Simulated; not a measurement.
# Sc on Pd(100): change of the work function, part 3 of 5

Wanted: Δφ(θ) for Sc/Pd(100), starting from the hollow site.

Plane-wave DFT, PBE, built-in PAW.

So far, work function, upper face (eV): step 2 (the clean slab) 5.10; step 3 (37 atoms, coverage 0.111 ML, cell 3x3) 3.66.

**4. Adsorbate added, k-mesh 6×6×1, coverage 0.25 ML**

System of this step: Sc/Pd(100). The cell holds 17 atoms: 16 Pd and 1 Sc. Its edges and angles: a = 5.501 Å, b = 5.501 Å, c = 26.529 Å, α = 90.0°, β = 90.0°, γ = 90.0°. Vacuum lies along c.

Another coverage, to see how the dipoles act on each other as their distance changes.

File input.yaml:

```yaml
crystal:
  lattice:
    - [5.5012907576, 0.0, 0.0]
    - [0.0, 5.5012907576, 0.0]
    - [0.0, 0.0, 26.5291280958]
  atoms:
    - { symbol: Pd, position: [0.25, 0.25, 0.3392497472] }
    - { symbol: Pd, position: [0.0, 0.0, 0.412565387] }
    - { symbol: Pd, position: [0.25, 0.25, 0.4881411701] }
    - { symbol: Pd, position: [0.0, 0.0, 0.5628625981] }
    - { symbol: Pd, position: [0.25, 0.75, 0.3392497472] }
    - { symbol: Pd, position: [0.0, 0.5, 0.412565387] }
    - { symbol: Pd, position: [0.25, 0.75, 0.4881411701] }
    - { symbol: Pd, position: [0.0, 0.5, 0.5628625981] }
    - { symbol: Pd, position: [0.75, 0.25, 0.3392497472] }
    - { symbol: Pd, position: [0.5, 0.0, 0.412565387] }
    - { symbol: Pd, position: [0.75, 0.25, 0.4881411701] }
    - { symbol: Pd, position: [0.5, 0.0, 0.5628625981] }
    - { symbol: Pd, position: [0.75, 0.75, 0.3392497472] }
    - { symbol: Pd, position: [0.5, 0.5, 0.412565387] }
    - { symbol: Pd, position: [0.75, 0.75, 0.4881411701] }
    - { symbol: Pd, position: [0.5, 0.5, 0.5628625981] }
    - { symbol: Sc, position: [0.25, 0.25, 0.6607502528] }
kpoints:
  mp_grid: { grid: [6, 6, 1] }
hamiltonian:
  xc: pbe
scf:
  occupations: { method: fermi_dirac, width: 0.1 }
  convergence: { dr2_threshold: 1.0e-08 }
efield:
  axis: 3
  dipole_correction: true
  ramp_position: 0.97
  ramp_width: 0.06
relax:
  f_tol: 0.02
  max_steps: 60
  constraints: [{ sites: [0, 1, 4, 5, 8, 9, 12, 13] }]
output:
  bader: true
  dos: { projected: true, e_range: [-8, 4] }
  write_potential: true
  write_density: true
  volumetric_format: npy
  elf: true
```

Launch:

```bash
> dft run input.yaml --threads 4 --pin off --max-ram 12288MiB --backend cpu --events-out ev --progress --plain --runs-dir out
```

Numbers of over 12 decimals in the logs are rounded to 6 here.

Output:

```text
[...]
Crystal: 17 atoms, lattice volume = 802.883 Å³
Basis set: ecut = 420 eV, 15629 PW (Γ), exchange–correlation on 80×80×360 points (8 copies of the dense FFT grid, shifted against one another)
Bands: 180, of which v1, the nominal top of the filled ones, is band 150 counted from 1 (149 counted from 0)
Symmetry: 8 space group operations
[...]
k-points: 10 of 36
[...]
SCF iter   1: F=—  HF=-113695.609746 eV  |F-HF|=—  |Δ(HF+E_count)|=         —  Δρ=9.78e-3  dr2=6.32e0  ethr=1.77e-3  p=0.354 e·Å  D=7.98e-2 V/Å  ΔV_dip=-2.12 eV  dr2_dipole=1.94e-1  V_vac-E_F(+/−)=2.65/4.77 eV  ⟨swp⟩=7.1  Hψ=7196  notcnv=0  defer=43
[...]
SCF iter  13: F=-113695.498250 eV  HF=-113695.498249 eV  |F-HF|=1.62e-8  |Δ(HF+E_count)|=   1.82e-9  Δρ=5.84e-7  dr2=6.72e-9  ethr=3.34e-12  p=0.356 e·Å  D=8.01e-2 V/Å  ΔV_dip=-2.13 eV  dr2_dipole=3.78e-12  V_vac-E_F(+/−)=2.97/5.09 eV  ⟨swp⟩=15.3  Hψ=12294  notcnv=0
SCF 1 converged in 13 iterations: F = -113695.498250 eV  dr2 = 6.72e-9
[...]
relax step   1: F+E_penalty+E_count = -113695.49824950 eV  Δ(F+E_penalty+E_count) = +0.000e0 eV  max|allowed force component| = 3.227e0 eV/Å  Δτ_max = 0.0000 Å  (13 SCF iters, accepted)
[...]
SCF iter  11: F=-113696.318528 eV  HF=-113696.318528 eV  |F-HF|=2.02e-8  |Δ(HF+E_count)|=   4.28e-8  Δρ=7.71e-7  dr2=9.53e-9  ethr=3.34e-12  p=0.385 e·Å  D=8.67e-2 V/Å  ΔV_dip=-2.30 eV  dr2_dipole=8.87e-11  V_vac-E_F(+/−)=2.79/5.09 eV  ⟨swp⟩=12.8  Hψ=12782  notcnv=0
SCF 2 converged in 11 iterations: F = -113696.318528 eV  dr2 = 9.53e-9
relax step   2: F+E_penalty+E_count = -113696.31852848 eV  Δ(F+E_penalty+E_count) = -8.203e-1 eV  max|allowed force component| = 3.494e0 eV/Å  Δτ_max = 0.1950 Å  (11 SCF iters, accepted)
SCF iter   1: F=—  HF=-113697.125790 eV  |F-HF|=—  |Δ(HF+E_count)|=         —  Δρ=3.88e-3  dr2=1.27e-1  ethr=8.18e-4  p=0.385 e·Å  D=8.67e-2 V/Å  ΔV_dip=-2.30 eV  dr2_dipole=2.97e-3  V_vac-E_F(+/−)=2.80/5.10 eV  ⟨swp⟩=4.3  Hψ=4797  notcnv=0  defer=89
[...]
SCF iter  11: F=-113697.113731 eV  HF=-113697.113731 eV  |F-HF|=1.01e-8  |Δ(HF+E_count)|=   4.49e-8  Δρ=6.84e-7  dr2=7.31e-9  ethr=3.34e-12  p=0.415 e·Å  D=9.35e-2 V/Å  ΔV_dip=-2.48 eV  dr2_dipole=1.76e-10  V_vac-E_F(+/−)=2.61/5.09 eV  ⟨swp⟩=14.6  Hψ=12540  notcnv=0
SCF 3 converged in 11 iterations: F = -113697.113731 eV  dr2 = 7.31e-9
relax step   3: F+E_penalty+E_count = -113697.11373060 eV  Δ(F+E_penalty+E_count) = -7.952e-1 eV  max|allowed force component| = 3.318e0 eV/Å  Δτ_max = 0.1950 Å  (11 SCF iters, accepted)
[...]
relax step   4: F+E_penalty+E_count = -113697.79206617 eV  Δ(F+E_penalty+E_count) = -6.783e-1 eV  max|allowed force component| = 2.476e0 eV/Å  Δτ_max = 0.1980 Å  (12 SCF iters, accepted)
[...]
relax step   5: F+E_penalty+E_count = -113698.18147063 eV  Δ(F+E_penalty+E_count) = -3.894e-1 eV  max|allowed force component| = 1.063e0 eV/Å  Δτ_max = 0.1950 Å  (12 SCF iters, accepted)
[...]
relax step   6: F+E_penalty+E_count = -113698.27781627 eV  Δ(F+E_penalty+E_count) = -9.635e-2 eV  max|allowed force component| = 4.514e-1 eV/Å  Δτ_max = 0.2000 Å  (12 SCF iters, accepted)
SCF iter   1: F=—  HF=-113698.319569 eV  |F-HF|=—  |Δ(HF+E_count)|=         —  Δρ=2.41e-3  dr2=1.34e-1  ethr=9.40e-5  p=0.427 e·Å  D=9.63e-2 V/Å  ΔV_dip=-2.56 eV  dr2_dipole=3.47e-2  V_vac-E_F(+/−)=2.55/5.10 eV  ⟨swp⟩=3.0  Hψ=4284  notcnv=0  defer=101
[...]
SCF iter  12: F=-113698.308024 eV  HF=-113698.308024 eV  |F-HF|=1.42e-8  |Δ(HF+E_count)|=   1.63e-8  Δρ=4.51e-7  dr2=4.85e-9  ethr=3.34e-12  p=0.418 e·Å  D=9.41e-2 V/Å  ΔV_dip=-2.50 eV  dr2_dipole=3.11e-12  V_vac-E_F(+/−)=2.60/5.09 eV  ⟨swp⟩=13.7  Hψ=11480  notcnv=0
SCF 7 converged in 12 iterations: F = -113698.308024 eV  dr2 = 4.85e-9
relax step   7: F+E_penalty+E_count = -113698.30802439 eV  Δ(F+E_penalty+E_count) = -3.021e-2 eV  max|allowed force component| = 1.765e-2 eV/Å  Δτ_max = 0.0381 Å  (12 SCF iters, accepted)
[...]
SCF converged after 12 iterations
Free energy (F): -113698.308024 eV
[...]
Internal energy: -113697.434260 eV  (E = F + TS)
E sigma→0 (E₀):  -113697.871142 eV
Entropy (-TS):   -0.873765 eV (-51.398 meV/atom)
Fermi energy:    3.541514 eV
Dipole field:    D = 0.094116 V/Å  (p = 0.417592 e·Å, saw-weighted, corrected)
Work function:   Φ+ = 2.5970 eV   Φ− = 5.0938 eV
[...]
--- Forces (eV/Å), atoms counted from 1 ---
  atom   1  Pd     0.00000000     0.00000000    -0.18463961
  atom   2  Pd     0.05502660     0.05502660     0.17722800
  atom   3  Pd     0.00000000     0.00000000    -0.01063292
  atom   4  Pd    -0.01764563    -0.01764563     0.00774020
  atom   5  Pd    -0.00000000     0.00000000    -0.17431345
  atom   6  Pd     0.05502660    -0.05502660     0.17722800
  atom   7  Pd    -0.00000000     0.00000000    -0.01002841
  atom   8  Pd    -0.01764563     0.01764563     0.00774020
  atom   9  Pd     0.00000000     0.00000000    -0.17431345
  atom  10  Pd    -0.05502660     0.05502660     0.17722800
  atom  11  Pd     0.00000000     0.00000000    -0.01002841
  atom  12  Pd     0.01764563    -0.01764563     0.00774020
  atom  13  Pd    -0.00000000     0.00000000    -0.19430548
  atom  14  Pd    -0.05502660    -0.05502660     0.17722800
  atom  15  Pd    -0.00000000     0.00000000     0.01593185
  atom  16  Pd     0.01764563     0.01764563     0.00774020
  atom  17  Sc     0.00000000     0.00000000     0.00244773
  max |Σ_I F_I| component: 9.35e-6 eV/Å
--- Band table (eV; the first three rows and the last of 10) ---
  k-point 0: bands = [... 146 lower, 3.5710, 3.5710, 3.9188, 3.9204, 3.9662, 4.1845, 4.4421, 4.5058, ... 26 higher]
  k-point 1: bands = [... 146 lower, 3.6108, 3.6356, 3.6926, 3.7317, 3.7423, 3.9613, 4.0385, 4.2940, ... 26 higher]
  k-point 2: bands = [... 146 lower, 3.3581, 3.3682, 3.4668, 3.4784, 3.5133, 3.6216, 3.6822, 4.4549, ... 26 higher]
  k-point 9: bands = [... 146 lower, 2.8594, 2.8779, 3.4431, 3.4431, 3.4581, 3.4783, 3.8208, 3.9005, ... 26 higher]
--- Relaxed structure (7 steps of the walk, 7 accepted, 0 SCFs on fresh bases) ---
  F+E_penalty+E_count = -113698.30802439 eV   max|allowed force component| = 1.765e-2 eV/Å
  atoms:
    - { symbol: Pd, position: [0.25, 0.25, 0.3392497472] }
    - { symbol: Pd, position: [0.0, 0.0, 0.412565387] }
    - { symbol: Pd, position: [0.25, 0.25, 0.489683] }
    - { symbol: Pd, position: [-0.00445024, -0.00445024, 0.565967] }
    - { symbol: Pd, position: [0.25, 0.75, 0.3392497472] }
    - { symbol: Pd, position: [0.0, 0.5, 0.412565387] }
    - { symbol: Pd, position: [0.25, 0.75, 0.488645] }
    - { symbol: Pd, position: [-0.00445024, 0.504450, 0.565967] }
    - { symbol: Pd, position: [0.75, 0.25, 0.3392497472] }
    - { symbol: Pd, position: [0.5, 0.0, 0.412565387] }
    - { symbol: Pd, position: [0.75, 0.25, 0.488645] }
    - { symbol: Pd, position: [0.504450, -0.00445024, 0.565967] }
    - { symbol: Pd, position: [0.75, 0.75, 0.3392497472] }
    - { symbol: Pd, position: [0.5, 0.5, 0.412565387] }
    - { symbol: Pd, position: [0.75, 0.75, 0.487501] }
    - { symbol: Pd, position: [0.504450, 0.504450, 0.565967] }
    - { symbol: Sc, position: [0.25, 0.25, 0.622680] }
--- Bader charges: 17 sites ---
  site symbol  charge [e]  shift [e]
     0     Pd     -0.0258     0.0000
     1     Pd      0.0272     0.0000
     2     Pd      0.0080     0.0000
     3     Pd     -0.3135     0.0000
     4     Pd     -0.0245     0.0000
     5     Pd      0.0272     0.0000
     6     Pd     -0.0114     0.0000
     7     Pd     -0.3135     0.0000
     8     Pd     -0.0245     0.0000
     9     Pd      0.0272     0.0000
    10     Pd     -0.0114     0.0000
    11     Pd     -0.3135     0.0000
    12     Pd     -0.0258     0.0000
    13     Pd      0.0272     0.0000
    14     Pd     -0.0385     0.0000
    15     Pd     -0.3135     0.0000
    16     Sc      1.2990     0.0001
  estimated error of the sums over rays = 4.4e-4 e
```

Wall time 6.9 min (4 threads of Arm Neoverse V1, shared host); peak memory 3.6 GiB; 27 min of CPU time.

Step by step:

| step | energy less that of the first step (eV) | largest force component (eV/Å) |
| --- | --- | --- |
| 1 | 0.0000 | 3.2273 |
| 2 | -0.8203 | 3.4938 |
| 3 | -1.6155 | 3.3177 |
| 4 | -2.2938 | 2.4758 |
| 5 | -2.6832 | 1.0632 |
| 6 | -2.7796 | 0.4514 |
| 7 | -2.8098 | 0.0176 |

Forces are held to the 8 operations that the run works with; a distortion that breaks them can't arise in this run.

The atoms that moved most (Å):

| atom | dx | dy | dz | length |
| --- | --- | --- | --- | --- |
| Sc17 | 0.000 | 0.000 | -1.010 | 1.010 |
| Pd4 | -0.024 | -0.024 | 0.082 | 0.089 |
| Pd12 | 0.024 | -0.024 | 0.082 | 0.089 |
| Pd8 | -0.024 | 0.024 | 0.082 | 0.089 |
| Pd16 | 0.024 | 0.024 | 0.082 | 0.089 |
| Pd3 | 0.000 | 0.000 | 0.041 | 0.041 |
| Pd15 | 0.000 | 0.000 | -0.017 | 0.017 |
| Pd11 | 0.000 | 0.000 | 0.013 | 0.013 |

The relaxed structure:

```
Pd Sc
1.0
     5.50129    0.00000    0.00000
     0.00000    5.50129    0.00000
     0.00000    0.00000   26.52913
Pd Sc
16 1
Direct
  0.25000 0.25000 0.33925
  0.00000 0.00000 0.41257
  0.25000 0.25000 0.48968
  0.99555 0.99555 0.56597
  0.25000 0.75000 0.33925
  0.00000 0.50000 0.41257
  0.25000 0.75000 0.48864
  0.99555 0.50445 0.56597
  0.75000 0.25000 0.33925
  0.50000 0.00000 0.41257
  0.75000 0.25000 0.48864
  0.50445 0.99555 0.56597
  0.75000 0.75000 0.33925
  0.50000 0.50000 0.41257
  0.75000 0.75000 0.48750
  0.50445 0.50445 0.56597
  0.25000 0.25000 0.62268
```

Numbers from this step:

```yaml
energy_at_zero_smearing: -113697.8711 eV
work_function_upper_face: 2.597 eV
work_function_lower_face: 5.094 eV
dipole_along_the_normal: 0.4176 e·Å
step_between_the_vacuum_levels: -2.497 eV
```

The density of states has structure finer than the step of the table below, so its rows give means over 0.25 eV, whole bins alone (the curve runs from -8 to 1.98 eV). Peaks (eV: height): -2.620: 54.2, -2.500: 55.7, -2.380: 59.2, -2.230: 55.7, -2.140: 52.8, -0.120: 51.0, -0.060: 50.0.

Density of states against energy, zero at the Fermi level; means over each step:

| energy (eV) | density of states (states/eV a cell) |
| --- | --- |
| -6.75 | 0 |
| -6.50 | 0.0355 |
| -6.25 | 1.07 |
| -6.00 | 1.15 |
| -5.75 | 1.34 |
| -5.50 | 1.47 |
| -5.25 | 1.91 |
| -5.00 | 4.22 |
| -4.75 | 16.6 |
| -4.50 | 26.5 |
| -4.25 | 35.7 |
| -4.00 | 32.9 |
| -3.75 | 26.6 |
| -3.50 | 32.5 |
| -3.25 | 28.7 |
| -3.00 | 29.5 |
| -2.75 | 32.9 |
| -2.50 | 45.2 |
| -2.25 | 43.6 |
| -2.00 | 30.9 |
| -1.75 | 34.1 |
| -1.50 | 35.5 |
| -1.25 | 34.4 |
| -1.00 | 39.3 |
| -0.75 | 37.1 |
| -0.50 | 33.4 |
| -0.25 | 34.5 |
| 0.00 | 30.5 |
| 0.25 | 10.4 |
| 0.50 | 6.12 |
| 0.75 | 6.74 |
| 1.00 | 5.85 |
| 1.25 | 7.90 |
| 1.50 | 9.33 |
| 1.75 | 11.3 |

Projected DOS per atom over height of the atomic layer and energy from the Fermi level. Layers: Pd4 Pd4 Pd4 Pd4 Sc from below.

Ten even steps from '0' (0.0 states/eV) to '9' (6.8 states/eV), each cell a mean:
```
00009
00004
00001
00001
23210
33220
42320
32231
31231
43341
22231
22230
22230
13320
02210
00000
00000
00000
00000
00000
00000
00000
```
Columns: height of the atomic layer (Å) from 9 to 16.5 (not evenly spaced); rows upwards: energy from the Fermi level (eV) from -7.96 to 1.95.

Electrostatic potential energy in the ca plane at fractional y = 0.250, with atoms of Pd and Sc within 0.2 Å of it. With pseudopotentials it is smooth inside the atoms' cores, unlike the true potential.

Values in eV, 8 rows by 16 columns, each cell a mean:
```
  3 -11   3   5   2 -10   4   6   7   6   6   7   7   7   7   7
 -8 -50  -8   7 -12 -49  -5   7   8   8   7   7   7   7   7   7
 -5 -42  -5   6  -8 -41  -2   7   8   7   7   7   7   7   7   7
  5  -2   4   4   4  -2   5   5   6   5   6   6   7   7   7   7
  3 -11   3   5   3 -10   4   4  -6  -6   4   6   7   7   7   7
 -8 -50  -8   7 -10 -49  -6   3 -36 -32   1   6   7   7   7   7
 -5 -42  -5   6  -7 -42  -3   4 -28 -26   2   6   7   7   7   7
  5  -2   4   4   5  -2   5   4  -1  -1   4   6   7   7   7   7
```
Columns run along c (16.0 Å, from fractional 0.29 to 0.90 of the cell; values clipped at the 3rd and 97th percentile), rows up along a (5.5 Å). Atoms in or near the plane, at fractional coordinates: Pd at (0.34, 0.25), Pd at (0.49, 0.25), Pd at (0.34, 0.75), Pd at (0.49, 0.75), Sc at (0.62, 0.25).

Valence density in the ca plane at fractional y = 0.250, with atoms of Pd and Sc within 0.2 Å of it. It is the smooth field of the valence electrons, not physical close to the nuclei.

Ten steps, logarithmic in the rise over the least value, from '0' (0 e/Å³) to '9' (13 e/Å³), each cell a mean:
```
01233222222222332212221110000000000000000000
12466532211235664221111100000000000000000000
13799842111247997421111000000000000000000000
14899852111258998421110000000000000000000000
13799842111247997421111000000000000000000000
12466532221235664221111100000000000000000000
01233222222222332212221110000000000000000000
01222222222222222112222111000000000000000000
01344322222223443222222333100000000000000000
13688742111236886321123676410000000000000000
14899852111248998421125788520000000000000000
14899852111248998421125788520000000000000000
13688632111236886321123676410000000000000000
01344322222223443222222333100000000000000000
01122222222222222112222111000000000000000000
```
Columns run along c (16.0 Å, from fractional 0.29 to 0.90 of the cell), rows up along a (5.5 Å). Atoms in or near the plane, at fractional coordinates: Pd at (0.34, 0.25), Pd at (0.49, 0.25), Pd at (0.34, 0.75), Pd at (0.49, 0.75), Sc at (0.62, 0.25).

ELF in the ca plane at fractional y = 0.250, with atoms of Pd and Sc within 0.2 Å of it. It is the smooth field of the valence electrons, not physical close to the nuclei.

Ten even steps from '0' (0.00) to '9' (0.72), each cell a mean:
```
12233222222222332222233432111100000000000000
12466532222224664222223332211000000000000000
24666742222247666422222222110000000000000000
25754752222257457422222111100000000000000000
24666742222246666422222222110000000000000000
12466432222224664222223332211000000000000000
12233222222222332222233432111100000000000000
12222222222222222222333210001111000000000000
12344322222223443222332244200011000000000000
23666632222236666322323899710011100000000000
24755752222247557422215837930001100000000000
24755752222247557422215837930001100000000000
23666632222236665322323899710011100000000000
12344322222223443222332244200011000000000000
12222222222222222222333210001111000000000000
```
Columns run along c (16.0 Å, from fractional 0.29 to 0.90 of the cell), rows up along a (5.5 Å). Atoms in or near the plane, at fractional coordinates: Pd at (0.34, 0.25), Pd at (0.49, 0.25), Pd at (0.34, 0.75), Pd at (0.49, 0.75), Sc at (0.62, 0.25).

The relaxation took 7 steps and lowered the energy by 2.8 eV; the largest force on the free atoms ends at 0.018 eV/Å.

By hand: a sheet of dipoles makes a step −p/(ε₀A) in the electron's potential. With e/ε₀ = 180.95 V·Å, p = 0.4176 e·Å and A = 30.26 Å², that is −180.95 × (0.4176) / 30.26 = -2.497 eV, and the two vacuum levels of the run differ by -2.497 eV.

The covered face has 2.60 eV, -2.51 eV against the clean one; the bare back face has moved by -0.01 eV, a measure of how thin the slab is.

**5. The covered slab, k-mesh 6×6×1, coverage 0.5 ML**

System of this step: Sc/Pd(100). The cell holds 18 atoms: 16 Pd and 2 Sc. Cell: a = 5.501 Å, b = 5.501 Å, c = 26.529 Å, α = 90.0°, β = 90.0°, γ = 90.0°. Vacuum lies along c.

Another coverage, to see how the dipoles act on each other as their distance changes.

input.yaml, as its differences from that of step 4:

```diff
@@ -23,2 +23,3 @@
     - { symbol: Sc, position: [0.25, 0.25, 0.6607502528] }
+    - { symbol: Sc, position: [0.75, 0.75, 0.6607502528] }
 kpoints:
@@ -45,2 +46 @@
   volumetric_format: npy
-  elf: true
```

Output:

```text
[...]
Crystal: 18 atoms, lattice volume = 802.883 Å³
Basis set: ecut = 420 eV, 15629 PW (Γ), exchange–correlation on 80×80×360 points (8 copies of the dense FFT grid, shifted against one another)
Bands: 186, of which v1, the nominal top of the filled ones, is band 155 counted from 1 (154 counted from 0)
Symmetry: 16 space group operations
[...]
2     Pd     -0.0390     0.0000
     3     Pd     -0.5578     0.0001
     4     Pd     -0.0230     0.0000
     5     Pd      0.0230     0.0000
     6     Pd     -0.0356     0.0000
     7     Pd     -0.5578     0.0001
[...]
14     Pd     -0.0390     0.0000
    15     Pd     -0.5578     0.0001
    16     Sc      1.1945     0.0002
    17     Sc      1.1945     0.0002
  estimated error of the sums over rays = 3.4e-4 e
[key lines of the parts left out:]
SCF converged after 10 iterations
Free energy (F): -115835.759941 eV
Fermi energy:    3.951253 eV
Dipole field:    D = 0.083596 V/Å  (p = 0.370915 e·Å, saw-weighted, corrected)
Work function:   Φ+ = 2.8653 eV   Φ− = 5.0831 eV
```

Wall time 7.3 min (4 threads); peak memory 3.7 GiB; 29 min of CPU time.

Step by step:

| step | energy less that of the first step (eV) | largest force component (eV/Å) |
| --- | --- | --- |
| 1 | 0.0000 | 2.3515 |
| 2 | -1.4324 | 2.5326 |
| 3 | -2.6856 | 2.2518 |
| 4 | -3.5586 | 1.1221 |
| 5 | -3.7374 | 0.2647 |
| 6 | -3.7650 | 0.0326 |
| 7 | -3.7661 | 0.0029 |

The run keeps the 16 symmetry operations that it works with, so distortions that break them were not tested.

The atoms that moved most (Å):

| atom | dx | dy | dz | length |
| --- | --- | --- | --- | --- |
| Sc18 | 0.000 | 0.000 | -0.819 | 0.819 |
| Sc17 | 0.000 | 0.000 | -0.819 | 0.819 |
| Pd4 | 0.000 | 0.000 | 0.126 | 0.126 |
| Pd8 | 0.000 | 0.000 | 0.126 | 0.126 |
| Pd16 | 0.000 | 0.000 | 0.126 | 0.126 |
| Pd12 | 0.000 | 0.000 | 0.126 | 0.126 |
| Pd7 | 0.000 | 0.000 | 0.028 | 0.028 |
| Pd11 | 0.000 | 0.000 | 0.028 | 0.028 |

The relaxation took 7 steps and lowered the energy by 3.8 eV; the largest force on the free atoms ends at 0.0029 eV/Å.

The covered face has 2.87 eV, -2.24 eV against the clean one; the bare back face has moved by -0.02 eV, a measure of how thin the slab is.

**6. Work function against coverage**

This step: plane-wave DFT, PBE, built-in PAW; work function against coverage.

The runs are now put side by side.

Numbers from this step:

| Property | Result |
| --- | --- |
| work function of the clean face | 5.104 eV |
| largest change of the work function | -2.507 eV |

Work function of the covered face against coverage:

| coverage (adsorbates/nm²) | work function of the covered face (eV) |
| --- | --- |
| 0.00 | 5.10 |
| 1.47 | 3.66 |
| 3.30 | 2.60 |
| 6.61 | 2.87 |

The dipole per adsorbate comes from the change of the cell's dipole. Coverage, by row:

| coverage (1/nm²) | coverage (ML) | work function (eV) | change (eV) | dipole per adsorbate, positive end outwards (debye) | mean height of the added atoms over the highest substrate atom (Å) |
| --- | --- | --- | --- | --- | --- |
| 1.468 | 0.1111 | 3.663 | -1.441 | 2.602 | 1.487 |
| 3.304 | 0.25 | 2.597 | -2.507 | 2.008 | 1.505 |
| 6.608 | 0.5 | 2.865 | -2.239 | 0.892 | 1.652 |

(Part 3 of 5 ends here.)

[Logs are printed without paths, hosts, clocks, repeated set-up lines and the standing remarks that a program may print on its own settings, such as how far it seeks lower states.]

[Hosts, paths, dates, database ids (printed as entryN), source tags and the programs' standing remarks are cut or masked in the printed files.]

[Maps of the electrostatic potential energy from the program leave out the sawtooth potential of an applied field or a dipole correction, so their vacuum need not be flat; planar profiles and work functions include it.]

[The density of states shown here was stored with 400 of the rows of the run's finer table, so its peaks can read low, often by over a quarter, or be missed, and its means over a window can be off by a tenth or more.]
